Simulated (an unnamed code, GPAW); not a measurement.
Computed results, one entry a study.

```
! title: Ballistic transport through a Pd chain with two C atoms in line, cheap and dear
! method: GPAW LCAO, PAW setups; Landauer transmission from Green's functions with principal layers (ASE), zero bias (and 1 further level or step)
! program: GPAW 26.7.0
! settings of one run: DZP basis, PBE, grid spacing 0.2 Å, smearing width 0.1 eV, energies (-2, 2, 0.05) eV, broadening 0.0001 eV, 1×1×2 SCF mesh, 9 k-points along the leads, period 12.5 Å, temperature 77 K, bias (0.1, 0.2, 0.5, 1, 1.5, 2) V
! cost: 7 runs, 25 min in all on 2 threads of Arm Neoverse V1, shared host (the runs of this entry)
! notes: The geometry was built from estimated bond lengths and not relaxed, so the numbers describe this model structure. The run had no spin polarisation, so a magnetic state, which chains and small molecules with open shells often have, wasn’t tested. The currents use the zero-bias T(E) throughout, which holds only while the bias is small against the distance to the nearest feature.
! conductance: 2.83 G₀
! transmission at the Fermi level, mean of the spins: 2.84
! thermopower: about 0 (under 1.5 μV/K)
CELL_PARAMETERS angstrom
9.00000 0.00000 0.00000
0.00000 9.00000 0.00000
0.00000 0.00000 37.49700
ATOMIC_POSITIONS crystal
Pd 0.50000 0.50000 0.03334
Pd 0.50000 0.50000 0.10001
Pd 0.50000 0.50000 0.16668
Pd 0.50000 0.50000 0.23335
Pd 0.50000 0.50000 0.30002
Pd 0.50000 0.50000 0.36670
Pd 0.50000 0.50000 0.43337
C 0.50000 0.50000 0.48293
C 0.50000 0.50000 0.51707
Pd 0.50000 0.50000 0.56663
Pd 0.50000 0.50000 0.63330
Pd 0.50000 0.50000 0.69998
Pd 0.50000 0.50000 0.76665
Pd 0.50000 0.50000 0.83332
Pd 0.50000 0.50000 0.89999
Pd 0.50000 0.50000 0.96666
```

[Logs are printed without paths, hosts, clocks, repeated set-up lines and the standing remarks that a program may print on its own settings, such as how far it seeks lower states.]

[Hosts, paths, dates, database ids (printed as entryN), source tags and the programs' standing remarks are cut or masked in the printed files.]
